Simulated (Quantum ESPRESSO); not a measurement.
# 1T-ZrSe2, 2 layers, AA stacking: a series in the field along the normal, part 3 of 4

Wanted: a table for 1T-ZrSe2, 2 layers, AA stacking against the field along the normal, and what can be fitted to it.

Quantum ESPRESSO 7.5; plane-wave DFT, PBE, GBRV ultrasoft pseudopotentials.

So far. Step 2 (Variable-cell relaxation of the reference):  The last row is no step: it is a fresh SCF in the final cell with a new plane-wave basis, +0 meV from the row before.

## 5. Band structure, 0 V/Å

Bands along a path place the edges.

The input, m0.bands.in:

```
&control
  prefix = 'm0.bands'
  outdir = './out'
  pseudo_dir = './pseudo'
  calculation = 'bands'
  tefield = .true.
  dipfield = .true.
/
&system
  ibrav = 0
  nat = 6
  ntyp = 2
  ecutwfc = 40
  ecutrho = 200
  occupations = 'smearing'
  smearing = 'fd'
  degauss = 0.002
  edir = 3
  emaxpos = 0.97
  eopreg = 0.04
  eamp = 0.0
  nbnd = 30
/
&electrons
  conv_thr = 1e-07
  mixing_beta = 0.4
  electron_maxstep = 120
  mixing_mode = 'local-TF'
/
ATOMIC_SPECIES
  Se  78.9710  se_pbe_v1.uspp.F.UPF
  Zr  91.2240  zr_pbe_v1.uspp.F.UPF
CELL_PARAMETERS angstrom
  3.74763766000000 0.00000000000000 0.00000000000000
  -1.87381883000000 3.24554941700000 0.00000000000000
  0.00000000000000 0.00000000000000 27.12669233200000
ATOMIC_POSITIONS crystal
  Se  0.666666666700 0.333333333300 0.329108368800
  Zr  0.000000000000 0.000000000000 0.388010416400
  Se  0.333333333300 0.666666666700 0.446779953700
  Se  0.666666666700 0.333333333300 0.553220046300
  Zr  0.000000000000 0.000000000000 0.611989583600
  Se  0.333333333300 0.666666666700 0.670891631200
K_POINTS crystal_b
4
  0.0000000000 0.0000000000 0.0000000000 10
  0.5000000000 0.0000000000 0.0000000000 10
  0.3333333333 0.3333333333 0.0000000000 10
  0.0000000000 0.0000000000 0.0000000000 1
```

Command:

```bash
cp -r out/m0.scf.save out/m0.bands.save
cp out/m0.scf.xml out/m0.bands.xml
OMP_NUM_THREADS=1 mpirun -n 4 pw.x -nk 4 -in m0.bands.in > m0.bands.out
```

What it wrote:

```text
[banner, memory and clock lines left out]
Program PWSCF v.7.5 starts

          URL

     Presently no symmetry can be used with electric field

     Atomic positions and unit cell read from directory:
     ./out/m0.bands.save/

     G-vector sticks info

     bravais-lattice index     =            0
     lattice parameter (alat)  =       7.0820  a.u.
     unit-cell volume          =    2226.5849 (a.u.)^3
     number of atoms/cell      =            6
     number of atomic types    =            2
     number of electrons       =        48.00
     number of Kohn-Sham states=           30
     kinetic-energy cutoff     =      40.0000  Ry
     charge density cutoff     =     200.0000  Ry
     Exchange-correlation= SLA  PW   PBE  PBE
                           (   1   4   3   4   0   0   0)

     celldm(1)=   7.082009  celldm(2)=   0.000000  celldm(3)=   0.000000
     celldm(4)=   0.000000  celldm(5)=   0.000000  celldm(6)=   0.000000

     crystal axes: (cart. coord. in units of alat)
               a(1) = (   1.000000   0.000000   0.000000 )
               a(2) = (  -0.500000   0.866025   0.000000 )
               a(3) = (   0.000000   0.000000   7.238344 )

     reciprocal axes: (cart. coord. in units 2 pi/alat)
               b(1) = (  1.000000  0.577350 -0.000000 )
               b(2) = (  0.000000  1.154701  0.000000 )
               b(3) = (  0.000000 -0.000000  0.138153 )

     PseudoPot. # 1 for Se read from file:
     ./pseudo/se_pbe_v1.uspp.F.UPF
     Pseudo is Ultrasoft + core correction, Zval =  6.0
     Generated by new atomic code, or converted to UPF format
     Using radial grid of  877 points,  6 beta functions with:
                l(1) =   0
                l(2) =   0
                l(3) =   1
                l(4) =   1
                l(5) =   2
                l(6) =   2
     Q(r) pseudized with  8 coefficients,  rinner =    1.300   1.300   1.300
                                                       1.300   1.300

     PseudoPot. # 2 for Zr read from file:
     ./pseudo/zr_pbe_v1.uspp.F.UPF
     Pseudo is Ultrasoft + core correction, Zval = 12.0
     Generated by new atomic code, or converted to UPF format
     Using radial grid of  887 points,  6 beta functions with:
                l(1) =   0
                l(2) =   0
                l(3) =   1
                l(4) =   1
                l(5) =   2
                l(6) =   2
     Q(r) pseudized with  6 coefficients,  rinner =    1.200   1.200   1.200
                                                       1.200   1.200

     atomic species   valence    mass     pseudopotential
     Se                6.00    78.97100     Se( 1.00)
     Zr               12.00    91.22400     Zr( 1.00)

     No symmetry found

   Cartesian axes

     site n.     atom                  positions (alat units)
         1        Se     tau(   1) = (   0.5000000   0.2886751   2.3821997  )
         2        Zr     tau(   2) = (   0.0000000   0.0000000   2.8085531  )
         3        Se     tau(   3) = (  -0.0000000   0.5773503   3.2339472  )
         4        Se     tau(   4) = (   0.5000000   0.2886751   4.0043973  )
         5        Zr     tau(   5) = (   0.0000000   0.0000000   4.4297914  )
         6        Se     tau(   6) = (  -0.0000000   0.5773503   4.8561447  )

     number of k points=    31  Fermi-Dirac smearing, width (Ry)=  0.0020
                       cart. coord. in units 2pi/alat
        k(    1) = (   0.0000000   0.0000000   0.0000000), wk =   0.0645161
        k(    2) = (   0.0500000   0.0288675   0.0000000), wk =   0.0645161
        k(    3) = (   0.1000000   0.0577350   0.0000000), wk =   0.0645161
        k(    4) = (   0.1500000   0.0866025   0.0000000), wk =   0.0645161
        k(    5) = (   0.2000000   0.1154701   0.0000000), wk =   0.0645161
        k(    6) = (   0.2500000   0.1443376   0.0000000), wk =   0.0645161
        k(    7) = (   0.3000000   0.1732051   0.0000000), wk =   0.0645161
        k(    8) = (   0.3500000   0.2020726   0.0000000), wk =   0.0645161
        k(    9) = (   0.4000000   0.2309401   0.0000000), wk =   0.0645161
        k(   10) = (   0.4500000   0.2598076   0.0000000), wk =   0.0645161
        k(   11) = (   0.5000000   0.2886751   0.0000000), wk =   0.0645161
        k(   12) = (   0.4833333   0.3175426   0.0000000), wk =   0.0645161
        k(   13) = (   0.4666667   0.3464102   0.0000000), wk =   0.0645161
        k(   14) = (   0.4500000   0.3752777   0.0000000), wk =   0.0645161
        k(   15) = (   0.4333333   0.4041452   0.0000000), wk =   0.0645161
        k(   16) = (   0.4166667   0.4330127   0.0000000), wk =   0.0645161
        k(   17) = (   0.4000000   0.4618802   0.0000000), wk =   0.0645161
        k(   18) = (   0.3833333   0.4907477   0.0000000), wk =   0.0645161
        k(   19) = (   0.3666667   0.5196152   0.0000000), wk =   0.0645161
        k(   20) = (   0.3500000   0.5484828   0.0000000), wk =   0.0645161
        k(   21) = (   0.3333333   0.5773503   0.0000000), wk =   0.0645161
        k(   22) = (   0.3000000   0.5196152   0.0000000), wk =   0.0645161
        k(   23) = (   0.2666667   0.4618802   0.0000000), wk =   0.0645161
        k(   24) = (   0.2333333   0.4041452   0.0000000), wk =   0.0645161
        k(   25) = (   0.2000000   0.3464102   0.0000000), wk =   0.0645161
        k(   26) = (   0.1666667   0.2886751   0.0000000), wk =   0.0645161
        k(   27) = (   0.1333333   0.2309401   0.0000000), wk =   0.0645161
        k(   28) = (   0.1000000   0.1732051   0.0000000), wk =   0.0645161
        k(   29) = (   0.0666667   0.1154701   0.0000000), wk =   0.0645161
        k(   30) = (   0.0333333   0.0577350   0.0000000), wk =   0.0645161
        k(   31) = (   0.0000000   0.0000000   0.0000000), wk =   0.0645161

     Dense  grid:   106191 G-vectors     FFT dimensions: (  32,  32, 240)

     Smooth grid:    76233 G-vectors     FFT dimensions: (  30,  30, 216)

     The potential is recalculated from file :
     ./out/m0.bands.save/charge-density

     negative rho (up, down):  1.270E-01 0.000E+00

     Adding external electric field

     Computed dipole along edir(3) :
        Dipole               -0.0000 Ry au,         -0.0000 Debye
        Dipole field         -0.0000 Ry au,

        Potential amp.        0.0000 Ry
        Total length         49.2115 bohr

     Starting wfcs are   42 randomized atomic wfcs

     Band Structure Calculation
     Davidson diagonalization with overlap

     ethr =  2.08E-10,  avg # of iterations = 44.7

     End of band structure calculation

          k = 0.0000 0.0000 0.0000 (  9457 PWs)   bands (ev):

   -48.9813 -48.9812 -27.0351 -27.0348 -26.9136 -26.9136 -26.9135 -26.9135
[...]
0.9391   1.0443   2.9355   2.9878   3.1139   3.3573

          k = 0.4000 0.2309 0.0000 (  9536 PWs)   bands (ev):

   -48.9685 -48.9685 -27.0979 -27.0978 -26.9902 -26.9900 -26.9537 -26.9537
   -11.8914 -11.7564 -11.5305 -11.4429  -3.9792  -3.8669  -3.2101  -2.7643
    -2.2796  -2.0578  -1.9851  -1.9264  -1.3799  -0.7248  -0.7187  -0.5214
     0.8502   0.9639   3.0359   3.0671   3.2988   3.4581

          k = 0.4500 0.2598 0.0000 (  9526 PWs)   bands (ev):

   -48.9675 -48.9674 -27.1119 -27.1118 -26.9867 -26.9865 -26.9569 -26.9568
   -11.8482 -11.7456 -11.4548 -11.3815  -4.1544  -4.0908  -3.1384  -2.7199
    -2.2046  -2.0950  -2.0855  -1.9597  -1.4459  -0.7686  -0.7189  -0.5036
     0.7932   0.9113   3.1058   3.1174   3.4519   3.5228

          k = 0.5000 0.2887 0.0000 (  9540 PWs)   bands (ev):

   -48.9672 -48.9671 -27.1168 -27.1167 -26.9855 -26.9853 -26.9580 -26.9579
   -11.8342 -11.7447 -11.4250 -11.3590  -4.2115  -4.1742  -3.0926  -2.7038
    -2.2084  -2.1322  -2.1086  -1.9720  -1.4495  -0.7737  -0.7157  -0.4960
     0.7730   0.8926   3.1321   3.1344   3.5237   3.5366

          k = 0.4833 0.3175 0.0000 (  9526 PWs)   bands (ev):

   -48.9671 -48.9671 -27.1160 -27.1159 -26.9854 -26.9852 -26.9594 -26.9593
   -11.8296 -11.7405 -11.4256 -11.3607  -4.1987  -4.1628  -3.0942  -2.7160
    -2.2034  -2.1301  -2.1092  -1.9751  -1.4340  -0.8090  -0.7665  -0.5719
     0.8323   0.9576   3.1271   3.1295   3.5101   3.5243

          k = 0.4667 0.3464 0.0000 (  9552 PWs)   bands (ev):

   -48.9670 -48.9670 -27.1138 -27.1137 -26.9850 -26.9849 -26.9636 -26.9636
   -11.8160 -11.7284 -11.4277 -11.3660  -4.1605  -4.1288  -3.0991  -2.7509
    -2.1896  -2.1237  -2.1087  -1.9800  -1.3954  -1.0007  -0.8015  -0.7643
     0.9780   1.1203   3.1144   3.1169   3.4700   3.4881

          k = 0.4500 0.3753 0.0000 (  9540 PWs)   bands (ev):

   -48.9669 -48.9668 -27.1101 -27.1100 -26.9845 -26.9843 -26.9705 -26.9704
   -11.7941 -11.7089 -11.4311 -11.3746  -4.0977  -4.0729  -3.1077  -2.8038
    -2.1717  -2.1138  -2.1006  -1.9791  -1.3509  -1.2647  -1.0147  -0.8509
     1.1616   1.3276   3.0977   3.1018   3.4048   3.4301

          k = 0.4333 0.4041 0.0000 (  9541 PWs)   bands (ev):

   -48.9666 -48.9665 -27.1051 -27.1050 -26.9838 -26.9836 -26.9796 -26.9795
   -11.7649 -11.6833 -11.4356 -11.3864  -4.0115  -3.9962  -3.1200  -2.8673
    -2.1583  -2.1061  -2.0773  -1.9687  -1.5510  -1.3357  -1.2604  -0.9241
     1.3572   1.5446   3.0776   3.0896   3.3176   3.3541

          k = 0.4167 0.4330 0.0000 (  9551 PWs)   bands (ev):

   -48.9664 -48.9663 -27.0988 -27.0987 -26.9906 -26.9905 -26.9830 -26.9828
   -11.7302 -11.6535 -11.4412 -11.4011  -3.9036  -3.9001  -3.1352  -2.9329
    -2.1673  -2.1222  -2.0408  -1.9484  -1.8149  -1.5370  -1.2834  -1.0221
     1.5552   1.7540   3.0494   3.0805   3.2150   3.2654

          k = 0.4000 0.4619 0.0000 (  9559 PWs)   bands (ev):

   -48.9661 -48.9660 -27.0913 -27.0912 -27.0028 -27.0028 -26.9821 -26.9820
   -11.6920 -11.6219 -11.4476 -11.4181  -3.7867  -3.7767  -3.1520  -2.9932
    -2.2839  -2.2136  -2.0087  -1.9398  -1.9191  -1.6920  -1.2893  -1.1419
     1.7533   1.9471   3.0074   3.0479   3.1266   3.1705

          k = 0.3833 0.4907 0.0000 (  9543 PWs)   bands (ev):

   -48.9658 -48.9658 -27.0829 -27.0828 -27.0158 -27.0158 -26.9813 -26.9812
   -11.6528 -11.5915 -11.4543 -11.4363  -3.6585  -3.6346  -3.1683  -3.0420
    -2.5153  -2.3998  -1.9778  -1.9146  -1.8840  -1.7343  -1.3160  -1.2774
     1.9509   2.1167   2.9418   2.9518   3.0780   3.1017

          k = 0.3667 0.5196 0.0000 (  9555 PWs)   bands (ev):

   -48.9656 -48.9655 -27.0735 -27.0734 -27.0289 -27.0289 -26.9807 -26.9805
   -11.6158 -11.5672 -11.4605 -11.4533  -3.5195  -3.4841  -3.1831  -3.0734
    -2.7520  -2.6204  -1.9242  -1.8699  -1.8484  -1.7163  -1.4199  -1.3576
     2.1439   2.2518   2.8210   2.8873   3.0030   3.0834

          k = 0.3500 0.5485 0.0000 (  9577 PWs)   bands (ev):

   -48.9655 -48.9654 -27.0635 -27.0634 -27.0415 -27.0414 -26.9802 -26.9801
   -11.5848 -11.5560 -11.4651 -11.4645  -3.3777  -3.3446  -3.2006  -3.0766
    -2.9513  -2.8249  -1.8587  -1.8322  -1.8206  -1.6800  -1.5558  -1.3995
     2.3141   2.3362   2.7249   2.8122   2.9741   3.0511

          k = 0.3333 0.5774 0.0000 (  9609 PWs)   bands (ev):

   -48.9654 -48.9653 -27.0532 -27.0531 -27.0528 -27.0527 -26.9800 -26.9799
   -11.5634 -11.5633 -11.4669 -11.4668  -3.2755  -3.2754  -3.2391  -3.0453
    -3.0452  -2.9448  -1.8141  -1.8140  -1.8125  -1.6453  -1.6452  -1.4187
     2.3620   2.3903   2.7291   2.7291   3.0039   3.0039

          k = 0.3000 0.5196 0.0000 (  9551 PWs)   bands (ev):

   -48.9657 -48.9656 -27.0705 -27.0704 -27.0311 -27.0310 -26.9808 -26.9807
   -11.6139 -11.5518 -11.4733 -11.4694  -3.4645  -3.4170  -3.2057  -3.0649
    -2.8169  -2.6629  -1.9490  -1.8853  -1.8393  -1.6111  -1.5037  -1.3387
     2.2690   2.3000   2.5735   2.8826   3.0211   3.1433

          k = 0.2667 0.4619 0.0000 (  9543 PWs)   bands (ev):

   -48.9665 -48.9664 -27.0779 -27.0778 -27.0095 -27.0094 -26.9832 -26.9831
   -11.6877 -11.5607 -11.5149 -11.5039  -3.5371  -3.5269  -3.2259  -3.0053
    -2.5111  -2.3083  -2.0372  -1.9594  -1.9401  -1.6460  -1.2542  -1.1552
     2.1404   2.1649   2.4490   2.7527   3.2674   3.2677

          k = 0.2333 0.4041 0.0000 (  9517 PWs)   bands (ev):

   -48.9680 -48.9679 -27.0734 -27.0733 -26.9934 -26.9933 -26.9832 -26.9831
   -11.7896 -11.5929 -11.5861 -11.5722  -3.4739  -3.4580  -3.2449  -2.9533
    -2.3706  -2.0879  -2.0324  -1.9113  -1.8716  -1.7272  -0.9818  -0.9167
     1.9952   2.0398   2.3333   2.6271   3.3608   3.3655

          k = 0.2000 0.3464 0.0000 (  9509 PWs)   bands (ev):

   -48.9700 -48.9700 -27.0573 -27.0572 -26.9970 -26.9969 -26.9673 -26.9672
   -11.9347 -11.7332 -11.6579 -11.5810  -3.4037  -3.2745  -3.0790  -2.9177
    -2.5683  -2.0550  -1.9231  -1.7200  -1.6386  -1.6289  -0.7211  -0.6430
     1.8438   1.9444   2.2278   2.4942   3.3591   3.3948

          k = 0.1667 0.2887 0.0000 (  9475 PWs)   bands (ev):

   -48.9725 -48.9724 -27.0315 -27.0315 -27.0050 -27.0048 -26.9510 -26.9510
   -12.1160 -11.9072 -11.7151 -11.5861  -3.4395  -3.0709  -2.9091  -2.7935
    -2.5542  -2.1939  -1.7797  -1.5733  -1.3154  -1.3152  -0.5227  -0.3589
     1.7557   1.8707   2.1589   2.3488   3.1775   3.3552

          k = 0.1333 0.2309 0.0000 (  9469 PWs)   bands (ev):

   -48.9751 -48.9750 -27.0137 -27.0135 -27.0000 -26.9999 -26.9375 -26.9374
   -12.3073 -12.0910 -11.7592 -11.5881  -3.5671  -3.0538  -2.9290  -2.5883
    -2.1466  -2.1402  -1.6300  -1.4563  -0.9257  -0.9033  -0.4486  -0.1131
     1.7336   1.8346   2.1230   2.2066   2.8944   3.1843

          k = 0.1000 0.1732 0.0000 (  9473 PWs)   bands (ev):

   -48.9775 -48.9775 -27.0221 -27.0218 -26.9675 -26.9674 -26.9270 -26.9269
   -12.4830 -12.2611 -11.7928 -11.5885  -3.7706  -3.1544  -2.7829  -2.4635
    -1.9902  -1.9834  -1.1629  -1.1381  -0.5410  -0.4940  -0.4528   0.0309
     1.7454   1.8169   2.0415   2.0627   2.5952   2.9407

          k = 0.0667 0.1155 0.0000 (  9483 PWs)   bands (ev):

   -48.9795 -48.9795 -27.0290 -27.0287 -26.9394 -26.9393 -26.9195 -26.9194
   -12.6227 -12.3975 -11.8171 -11.5881  -3.9574  -3.2876  -2.5207  -2.2994
    -2.0084  -1.9803  -0.8001  -0.5703  -0.4551  -0.0850  -0.0192   0.0551
     1.7502   1.7783   1.8602   1.8810   2.3080   2.6689

          k = 0.0333 0.0577 0.0000 (  9473 PWs)   bands (ev):

   -48.9809 -48.9808 -27.0335 -27.0332 -26.9203 -26.9202 -26.9151 -26.9150
   -12.7123 -12.4853 -11.8318 -11.5876  -4.0813  -3.3867  -2.2125  -2.1378
    -2.0495  -2.0130  -1.0907  -0.1090   0.1134   0.1702   0.2622   0.3584
     1.6532   1.6676   1.6819   1.6868   2.0722   2.4017

          k = 0.0000 0.0000 0.0000 (  9457 PWs)   bands (ev):

   -48.9813 -48.9812 -27.0351 -27.0348 -26.9136 -26.9136 -26.9135 -26.9135
   -12.7431 -12.5156 -11.8368 -11.5875  -4.1243  -3.4224  -2.0668  -2.0668
    -2.0291  -2.0291  -1.2746  -0.1141   0.3912   0.3912   0.5141   0.5141
     1.5555   1.5555   1.5740   1.5740   1.9941   2.2877

     XML data file, pseudopotentials, collected wavefunctions

                                        0.00s GPU  (     368 calls)
```

It took 67 s on 4 MPI ranks of Arm Neoverse V1, shared host; peak memory 0.47 GiB.

This step gave:

- valence top, on the run's zero: 0.5141 eV
- conduction bottom, on the run's zero: 0.7730 eV

Band numbers count within the set of bands kept for display. Electronic bands along the path, in eV, zero at the highest filled level of the SCF mesh; v1 is the highest filled band, c1 the lowest empty one:

| point | v4 | v3 | v2 | v1 | c1 | c2 | c3 | c4 |
| --- | --- | --- | --- | --- | --- | --- | --- | --- |
| Γ | -0.12 | -0.12 | 0.00 | 0.00 | 1.04 | 1.04 | 1.06 | 1.06 |
| halfway | -1.15 | -1.11 | -0.95 | -0.71 | 0.70 | 0.76 | 2.15 | 2.21 |
| M | -1.96 | -1.29 | -1.23 | -1.01 | 0.26 | 0.38 | 2.62 | 2.62 |
| halfway | -2.33 | -2.05 | -1.80 | -1.54 | 1.04 | 1.24 | 2.54 | 2.57 |
| K | -2.33 | -2.16 | -2.16 | -1.93 | 1.85 | 1.88 | 2.21 | 2.21 |
| halfway | -1.83 | -1.83 | -1.04 | -0.87 | 1.24 | 1.36 | 1.64 | 1.83 |
| Γ | -0.12 | -0.12 | 0.00 | 0.00 | 1.04 | 1.04 | 1.06 | 1.06 |

Along this path the valence top lies at Γ and the conduction bottom at M.

(Part 3 of 4 ends here.)

[Logs are printed without paths, hosts, clocks, repeated set-up lines and the standing remarks that a program may print on its own settings, such as how far it seeks lower states.]

[Hosts, paths, dates, database ids (printed as entryN), source tags and the programs' standing remarks are cut or masked in the printed files.]

[Maps of the electrostatic potential energy from the unnamed code leave out the sawtooth potential of an applied field or a dipole correction, so their vacuum need not be flat; planar profiles and work functions include it.]
